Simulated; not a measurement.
# Magnetic starts on YbS in the rock-salt structure

Several magnetic starts are tried on YbS in the rock-salt structure.

Method: PBEsol with U = 4.8 eV on Yb f, ortho-atomic projectors; plane waves, U on orthogonalised atomic orbitals unless named otherwise, collinear spin, no spin–orbit coupling.

## (1) Set-up

Symmetry: Fm-3m, No. 225, cubic system. Conventional cell: a = 5.585 Å, b = 5.585 Å, c = 5.585 Å, α = 90.00°, β = 90.00°, γ = 90.00°. Nearest to Yb lie 6 S at 2.79 Å. Nearest to S lie 6 Yb at 2.79 Å. rocksalt prototype, lattice guessed from radii. Farther neighbours and most contacts between anions are not listed.

This cell was built for the study (rocksalt prototype, lattice guessed from radii), not taken from an experiment; the compound need not form in this structure.

Open 4f shells have many stationary orbital fillings and no spin–orbit coupling acts here, so energy differences of a few meV can stem from the filling and not from the order.

The cell was relaxed beforehand under PBEsol with U = 6 eV on Yb f, ortho-atomic projectors, from parallel moments.

## (2) Probe run

One run in the crystal's own cell, under PBEsol with U = 4.8 eV on Yb f, ortho-atomic projectors, shows which elements keep a moment. Transition or f elements with 0.3 μB or more enter the spin model; moments induced on other atoms do not.

Contents of input.yaml:

```yaml
crystal:
  lattice:
    - [0.0, 2.792388623, 2.792388623]
    - [2.792388623, 0.0, 2.792388623]
    - [2.792388623, 2.792388623, 0.0]
  atoms:
    - { symbol: Yb, position: [0.0, 0.0, 0.0], spin: 1.0 }
    - { symbol: S, position: [0.5, 0.5, 0.5] }
magnetization:
  spin_polarized: true
kpoints:
  mp_grid: { grid: [8, 8, 8] }
hamiltonian:
  xc: pbesol
  hubbard:
    sites: [{ species: Yb, l: f, u_eff: 4.8 }]
    projectors: ortho-atomic
scf:
  occupations: { method: fermi_dirac, width: 0.05 }
output:
  eigenvalues: true
```

On the command line:

```sh
$ dft run input.yaml --threads 4 --pin off --max-ram 8192MiB --backend cpu --events-out ev --progress --plain --runs-dir out
```

Numbers of over 12 decimals in the logs are rounded to 6 here.

What it wrote:

```text
Engine: dft, aarch64-unknown-linux-gnu
Pseudopotentials: kind: paw
Pseudopotential: Yb, paw, valence charge 24, recommended cutoff 420 eV (normal), Yb.paw
Pseudopotential: S, paw, valence charge 6, recommended cutoff 420 eV (normal), S.paw
Functional definition: PBEsol
  exchange = pbesol_x
  correlation = pbesol_c
Crystal: 2 atoms, lattice volume = 43.547 Å³
Basis set: ecut = 420 eV, 869 PW (Γ)
Bands: 22, of which v1, the nominal top of the filled ones, is band 15 counted from 1 (14 counted from 0)
Symmetry: 48 space group operations
Space group: Fm-3m (ITA 225), of the structure as read, at distance tolerance 3.5e-5 Å
Magnetic group: BNS 225.116 (UNI 1618), of the structure as read, at distance tolerance 3.5e-5 Å
k-points: 29 of 512
Non-local potential: Yb, projectors of the file, l = 0: 3, l = 1: 2, l = 2: 2, l = 3: 3
Non-local potential: S, projectors of the file, l = 0: 2, l = 1: 2, l = 2: 2
PAW form: soft (Blöchl's): semilocal exchange-correlation on the pseudo side does not see the compensation charge
PAW frozen core: Yb, regenerated for the run's functional, and the local potential with it (the file was generated under x = pbe(κ = 0.804, μ = 0.219515), c = pbe(β = 0.066725))
PAW frozen core: S, regenerated for the run's functional, and the local potential with it (the file was generated under x = pbe(κ = 0.804, μ = 0.219515), c = pbe(β = 0.066725))
PAW one-centre angular grid: Yb, 590 points (default); XC on 64 Gauss nodes
PAW one-centre angular grid: S, 110 points (default); XC on 64 Gauss nodes
Initial density: superposition of atomic densities (chi_scale 0.1, normalization cell)
Initial wavefunctions: pseudopotential atomic-orbital guess
Functional: x = pbesol(κ = 0.804, μ = 0.123457), c = pbesol(β = 0.046)
SCF iter   1: F=—  HF=-14564.524862 eV  |F-HF|=—  |Δ(HF+E_count)|=         —  Δρ=5.00e-2 (↑5.00e-2 ↓1.47e-2)  dr2=1.67e0  dr2_m=2.26e-1  M=0.653 μB ∫|m|=0.665 μB  β_m=0.30  ethr=3.10e-3  ⟨swp⟩=5.5  Hψ=6335  notcnv=0
preconditioner: auto → Kerker (q_TF=auto, 2.564 Å⁻¹)  [metal: Δε(μ)=0.021 eV  Ē_g=13.251 eV  σ=0.050 eV  W_gap=0.11  n_scr=14 (ndim 8)  ℏωp=29.8 eV  f_vac=0.000  D(μ)=1.15/eV (n_scr^D=8)]
spin=Collinear: Kerker preconditioning applied to the charge; magnetization (m = ρ↑ − ρ↓) channel mixes plain (no charge-response kernel on spin).
SCF iter   2: F=—  HF=-14564.417407 eV  |F-HF|=—  |Δ(HF+E_count)|=   1.07e-1  Δρ=3.12e-2 (↑3.12e-2 ↓1.32e-2)  dr2=6.71e-1  dr2_m=1.30e-1  M=0.640 μB ∫|m|=0.647 μB  β_m=0.47  ethr=3.10e-3  ⟨swp⟩=2.1  Hψ=2391  notcnv=0
SCF iter   3: F=—  HF=-14564.211662 eV  |F-HF|=—  |Δ(HF+E_count)|=   2.06e-1  Δρ=1.54e-2 (↑1.54e-2 ↓1.41e-2)  dr2=4.30e-1  dr2_m=1.99e-4  M=0.713 μB ∫|m|=0.719 μB  β_m=0.42  ethr=2.24e-3  ⟨swp⟩=2.1  Hψ=2479  notcnv=0
[...]
iter 6 did not close the SCF: its close was put off for a magnetic moment that had not settled (scf_convergence_deferred on its scf_iter line)
SCF iter   6: F=-14565.446099 eV  HF=-14565.446099 eV  |F-HF|=6.37e-11  |Δ(HF+E_count)|=   1.58e-9  Δρ=4.93e-7 (↑4.21e-7 ↓4.93e-7)  dr2=1.81e-10  dr2_m=4.80e-11  M=0.000 μB ∫|m|=0.000 μB  β_m=0.62  ethr=1.70e-11  ⟨swp⟩=1.6  Hψ=3374  notcnv=0
SCF iter   7: F=-14565.446099 eV  HF=-14565.446099 eV  |F-HF|=1.09e-11  |Δ(HF+E_count)|=  4.73e-11  Δρ=1.60e-7 (↑1.53e-7 ↓1.60e-7)  dr2=2.07e-12  dr2_m=8.72e-12  M=0.000 μB ∫|m|=0.000 μB  ethr=1.00e-12  ⟨swp⟩=1.8  Hψ=3593  notcnv=0
SCF 1 converged in 7 iterations: F = -14565.446099 eV  dr2 = 2.07e-12
[...]
SCF converged after 26 iterations (19 of them in the search for the orbital order of the open f shells)
Stability not told: four more passes, on both sides of the state, did not bear out a value that the check read (what they give back stands 2.2e-1 off what the trial steps together say and has a step dependence of 4.0e-5, where 9.4e-2 is allowed for the two together; they point to 9.0e-1, and to 6.8e-1 with those two taken off, where more than the noise floor of 1.3e-5 is asked); the value that it reports is 6.9e-1: no lower mode is shown, and none is ruled out
Magnetization: 0.0000 μB (15.0000 up, 15.0000 down)
Absolute magnetization: 0.0000 μB (∫|ρ↑−ρ↓|, with the PAW one-centre terms)
Spin contamination: 0.0000 ħ² per cell (⟨S²⟩ above its minimum at these occupations)
Per-site moments (μB) at R_I (Å): [(-1.8767164493721524e-7, 1.151860), (-1.4481667725310254e-6, 1.151860)]
Free energy (F): -14565.446099 eV
Harris-Foulkes:  -14565.446099 eV  (|F-HF|=1.09e-11)
Internal energy: -14565.445477 eV  (E = F + TS)
E sigma→0 (E₀):  -14565.445788 eV
Entropy (-TS):   -0.000622 eV (-0.311 meV/atom)
Fermi energy:    11.799097 eV
--- Per-component energies (eV) ---
  E_band       = 61.837377
  E_kinetic    = 463.874155
  E_local      = -6259.699096  (includes V_loc(G=0)·N_el)
  E_nonlocal   = 592.193942
  E_hartree    = 2744.717057
  E_xc         = -259.485600
  E_vxc        = -291.921247  (∫ρ·V_xc dr)
  E_hubbard    = 0.230585  (on-site DFT+U / exact-exchange correction)
  E_vhub       = -32.906535  (the Hubbard potential's part of the band-sum identity)
  E_paw        = -7826.489288  (= ΣΔE_a)
  E_vpaw       = 100.862047  (= ΣTr[D̂ρ^β])
  E_aug_tail   = 0.000004  (compensation charges beyond the density's cutoff)
  E_ewald      = -4021.978380
  E_core_change = 1.191143  (= ΣΔE_core)
  E_smearing   = -0.000622  (= −TS)
  E_closure    = -0.000000  (closes the sum)
  Σ components = -14565.446099   (vs F -14565.446099, Δ=0.00e0)
--- Band table (eV; the first three rows and the last of 58) ---
  k-point 0 ↑: bands = [... 11 lower, 11.0669, 11.6942, 11.6942, 11.6942, 13.8665, 14.2450, 14.2450, 14.2450, ... 3 higher]
  k-point 1 ↑: bands = [... 11 lower, 11.0675, 11.3980, 11.4949, 11.4949, 14.1765, 14.5859, 14.5859, 14.9371, ... 3 higher]
  k-point 2 ↑: bands = [... 11 lower, 11.0690, 11.1606, 11.2226, 11.2226, 14.4237, 15.4595, 15.4595, 16.6113, ... 3 higher]
  k-point 28 ↓: bands = [... 11 lower, 11.0102, 11.0462, 11.0502, 11.1274, 15.1703, 15.1703, 16.2473, 18.2065, ... 3 higher]
Occupation matrices written to <dir>
```

It took 12 s on 4 threads of Arm Neoverse V2, shared host; peak memory 0.36 GiB; 43 s of CPU time.

Reading the cycles: dr2 is the Hartree energy of the density residual (eV), the measure of convergence; HF is the Harris–Foulkes estimate of the energy, which meets the free energy F at convergence.

No atom keeps a moment above 0.05 μB.

The run ends non-magnetic; no element reaches 0.3 μB.

## (3) Parallel start

The parallel start is run again with a narrower occupation width, which is kinder to small moments.

input.yaml, as its differences from that of step 2:

```diff
@@ -18,3 +18,3 @@
 scf:
-  occupations: { method: fermi_dirac, width: 0.05 }
+  occupations: { method: fermi_dirac, width: 0.04 }
 output:
```

What it wrote:

```text
[...]
Crystal: 2 atoms, lattice volume = 43.547 Å³
Basis set: ecut = 420 eV, 869 PW (Γ)
Bands: 22, of which v1, the nominal top of the filled ones, is band 15 counted from 1 (14 counted from 0)
[... 1 set-up line left out ...]
[...]
k-points: 29 of 512
[...]
SCF iter   1: F=—  HF=-14564.515459 eV  |F-HF|=—  |Δ(HF+E_count)|=         —  Δρ=5.00e-2 (↑5.00e-2 ↓1.47e-2)  dr2=1.68e0  dr2_m=2.25e-1  M=0.657 μB ∫|m|=0.665 μB  β_m=0.30  ethr=3.10e-3  ⟨swp⟩=5.6  Hψ=6344  notcnv=0
[...]
SCF iter   7: F=-14565.445999 eV  HF=-14565.445999 eV  |F-HF|=2.73e-11  |Δ(HF+E_count)|=  9.64e-11  Δρ=2.01e-7 (↑1.92e-7 ↓2.01e-7)  dr2=2.14e-12  dr2_m=1.45e-11  M=0.000 μB ∫|m|=0.000 μB  ethr=1.00e-12  ⟨swp⟩=1.9  Hψ=3741  notcnv=0
SCF 1 converged in 7 iterations: F = -14565.445999 eV  dr2 = 2.14e-12
[...]
SCF converged after 26 iterations (19 of them in the search for the orbital order of the open f shells)
Magnetization: 0.0000 μB (15.0000 up, 15.0000 down)
Absolute magnetization: 0.0000 μB (∫|ρ↑−ρ↓|, with the PAW one-centre terms)
[...]
Per-site moments (μB) at R_I (Å): [(-1.5715913912755703e-7, 1.151860), (-1.8825346506922683e-6, 1.151860)]
Free energy (F): -14565.445999 eV
[...]
Internal energy: -14565.445688 eV  (E = F + TS)
E sigma→0 (E₀):  -14565.445844 eV
Entropy (-TS):   -0.000311 eV (-0.156 meV/atom)
Fermi energy:    11.794037 eV
[...]
--- Band table (eV; the first three rows and the last of 58) ---
  k-point 0 ↑: bands = [... 11 lower, 11.0692, 11.6958, 11.6958, 11.6958, 13.8667, 14.2452, 14.2452, 14.2452, ... 3 higher]
  k-point 1 ↑: bands = [... 11 lower, 11.0698, 11.3997, 11.4966, 11.4966, 14.1768, 14.5861, 14.5861, 14.9373, ... 3 higher]
  k-point 2 ↑: bands = [... 11 lower, 11.0712, 11.1625, 11.2245, 11.2245, 14.4240, 15.4598, 15.4598, 16.6116, ... 3 higher]
  k-point 28 ↓: bands = [... 11 lower, 11.0122, 11.0483, 11.0521, 11.1296, 15.1706, 15.1706, 16.2476, 18.2070, ... 3 higher]
Occupation matrices written to <dir>
```

Run time: 13 s. Hardware: 4 threads; peak memory 0.36 GiB.

No atom keeps a moment above 0.05 μB.

The run ends non-magnetic.

## (4) Compensated q=(0,1/2,1/2) +− start

Some crystals lose a parallel moment but keep an opposed one, so this pattern is tried.

input.yaml, the sections that differ from step 3:

```yaml
crystal:
  lattice:
    - [0.0, 2.792388623, 2.792388623]
    - [5.584777246, 0.0, 5.584777246]
    - [5.584777246, 2.792388623, 2.792388623]
  atoms:
    - { symbol: Yb, position: [0.0, 0.0, 0.0], spin: 1.0 }
    - { symbol: Yb, position: [0.0, 0.5, 0.0], spin: -1.0 }
    - { symbol: S, position: [0.5, 0.0, 0.5] }
    - { symbol: S, position: [0.5, 0.5, 0.5] }
output:
  eigenvalues: true
  write_density: true
  write_potential: true
  elf: true
  volumetric_format: npy
# magnetization, kpoints, hamiltonian, scf: as in step 3
```

What it wrote:

```text
[...]
Crystal: 4 atoms, lattice volume = 87.094 Å³
Basis set: ecut = 420 eV, 1715 PW (Γ)
Bands: 39, of which v1, the nominal top of the filled ones, is band 30 counted from 1 (29 counted from 0)
Symmetry: 16 space group operations
[...]
k-points: 75 of 512
[...]
k-point 1 ↑: bands = [... 26 lower, 11.3043, 11.3983, 11.4951, 11.4953, 12.5821, 14.1765, 14.5859, 14.5859, ... 5 higher]
  k-point 2 ↑: bands = [... 26 lower, 11.1610, 11.1783, 11.2229, 11.2231, 13.8447, 14.4238, 15.4595, 15.4595, ... 5 higher]
  k-point 74 ↓: bands = [... 26 lower, 11.0503, 11.0504, 11.1281, 11.1283, 15.1703, 15.1703, 15.1703, 15.1703, ... 5 higher]
Occupation matrices written to <dir>
[key lines of the parts left out:]
SCF converged after 44 iterations (36 of them in the search for the orbital order of the open f shells)
Magnetization: 0.0000 μB (30.0000 up, 30.0000 down)
Free energy (F): -29130.893001 eV
Fermi energy:    11.799171 eV
```

Wall time 3 min (4 threads); peak memory 0.88 GiB.

No atom keeps a moment above 0.05 μB.

The run ends non-magnetic.

## (5) Compensated q=(0,0,1/2) +− start

Some crystals lose a parallel moment but keep an opposed one, so this pattern is tried.

This run holds the same structure in another cell (b 7.898 → 3.949 Å, c 6.840 → 7.898 Å, α 30.0 → 60.0°, β 54.7 → 60.0°).

input.yaml, the sections that differ from step 4:

```yaml
crystal:
  lattice:
    - [0.0, 2.792388623, 2.792388623]
    - [2.792388623, 0.0, 2.792388623]
    - [5.584777246, 5.584777246, 0.0]
  atoms:
    - { symbol: Yb, position: [0.0, 0.0, 0.0], spin: 1.0 }
    - { symbol: Yb, position: [0.0, 0.0, 0.5], spin: -1.0 }
    - { symbol: S, position: [0.5, 0.5, 0.25] }
    - { symbol: S, position: [0.5, 0.5, 0.75] }
kpoints:
  mp_grid: { grid: [8, 8, 4] }
output:
  eigenvalues: true
# magnetization, hamiltonian, scf: as in step 4
```

What it wrote:

```text
[...]
Crystal: 4 atoms, lattice volume = 87.094 Å³
Basis set: ecut = 420 eV, 1731 PW (Γ)
Bands: 39, of which v1, the nominal top of the filled ones, is band 30 counted from 1 (29 counted from 0)
Symmetry: 12 space group operations
[...]
k-points: 35 of 256
[...]
k-point 1 ↑: bands = [... 26 lower, 11.0808, 11.3998, 11.4966, 11.4966, 14.1768, 14.5861, 14.5861, 14.9373, ... 5 higher]
  k-point 2 ↑: bands = [... 26 lower, 11.2244, 11.2244, 11.2246, 11.2246, 14.4240, 14.4240, 15.4597, 15.4597, ... 5 higher]
  k-point 34 ↓: bands = [... 26 lower, 11.0629, 11.0631, 11.1155, 11.1155, 15.3372, 15.3372, 15.4722, 15.4722, ... 5 higher]
Occupation matrices written to <dir>
[key lines of the parts left out:]
SCF converged after 43 iterations (35 of them in the search for the orbital order of the open f shells)
Magnetization: -0.0000 μB (30.0000 up, 30.0000 down)
Free energy (F): -29130.891998 eV
Fermi energy:    11.794039 eV
```

Wall time 92 s (4 threads); peak memory 0.58 GiB; 5.7 min of CPU time.

No atom keeps a moment above 0.05 μB.

The run ends non-magnetic.

## (6) Results

```
start “parallel +”                   : non-magnetic
start “compensated q=(0,1/2,1/2) +−” : non-magnetic
start “compensated q=(0,0,1/2) +−”   : non-magnetic
```

YbS in the rock-salt structure keeps no moment at this level from any start that finished. In an undistorted cell degenerate orbitals stay equally filled, which can quench a moment that a distorted cell would keep. Open 4f shells have many stationary orbital fillings and no spin–orbit coupling acts here, so energy differences of a few meV can stem from the filling and not from the order. The cell was built from a prototype and relaxed; a distortion that needs a larger cell, or another structure that the compound may prefer, is not captured.

[Logs and program files are shortened in this print: banners, set-up blocks, solver, clock and traceback lines can be left out without a mark of their own.]

[Logs are printed without paths, hosts, clocks, repeated set-up lines and the standing remarks that a program may print on its own settings, such as how far it seeks lower states.]

[Hosts, paths, dates, database ids (printed as entryN), source tags and the programs' standing remarks are cut or masked in the printed files.]

[Where a cell is said to come from a database of computed structures, the database is the Materials Project.]
